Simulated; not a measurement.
Entries from a set of simulations; values are calculated unless marked as measured. Some values are withheld and marked by numbers in brackets.

```
3-layer alpha-Ga2Se3 ferroelectric layer (AB) in a perpendicular field
1.0
     3.79078    0.00000    0.00000
    -1.89539    3.28291    0.00000
     0.00000    0.00000   43.13659
Se Ga
9 6
Direct
  0.00000 0.00000 0.20864
  0.33333 0.66667 0.28969
  0.00000 0.00000 0.35550
  0.66667 0.33333 0.42764
  0.00000 0.00000 0.50859
  0.66667 0.33333 0.57427
  0.00000 0.00000 0.64434
  0.33333 0.66667 0.72530
  0.00000 0.00000 0.79136
  0.33333 0.66667 0.23532
  0.66667 0.33333 0.32629
  0.00000 0.00000 0.45408
  0.33333 0.66667 0.54500
  0.33333 0.66667 0.67078
  0.66667 0.33333 0.76209
# method: plane-wave DFT, PBE-D3(BJ), built-in PAW (set soft_1); PAW set soft_1 (and 1 further level or step)
# program: unnamed code
# settings of one run: cutoff 420 eV, 12×12×1 k-mesh, Fermi-Dirac occupations, smearing width 0.02585 eV, 3 layers, stack 3-layer alpha-Ga2Se3 ferroelectric layer (AB), PAW set soft 1
# cost: 6 runs, 24 min in all on 4 threads of AMD EPYC 7R13 (Zen 3), shared host (the runs of this entry)
# notes: The program’s warnings: xc potential rough in thin density. There is no gap over 0.03 eV, with or without the field. Spin-orbit coupling is left out.
# gap without field: none
# work function, upper face: 5.99 eV
# step between the vacuum levels: [1]
# equivalent conductor thickness, atoms held: 27.0 Å
```

Q: Give the missing entries.

[1] step between the vacuum levels (alpha-Ga2Se3 ferroelectric layer 3 layers, AB): 2.20 eV. The two faces differ: the vacuum level above lies 2.20 eV higher than the one below.

[Logs are printed without paths, hosts, clocks, repeated set-up lines and the standing remarks that a program may print on its own settings, such as how far it seeks lower states.]

[Hosts, paths, dates, database ids (printed as entryN), source tags and the programs' standing remarks are cut or masked in the printed files.]

[Maps of the electrostatic potential energy from the program leave out the sawtooth potential of an applied field or a dipole correction, so their vacuum need not be flat; planar profiles and work functions include it.]
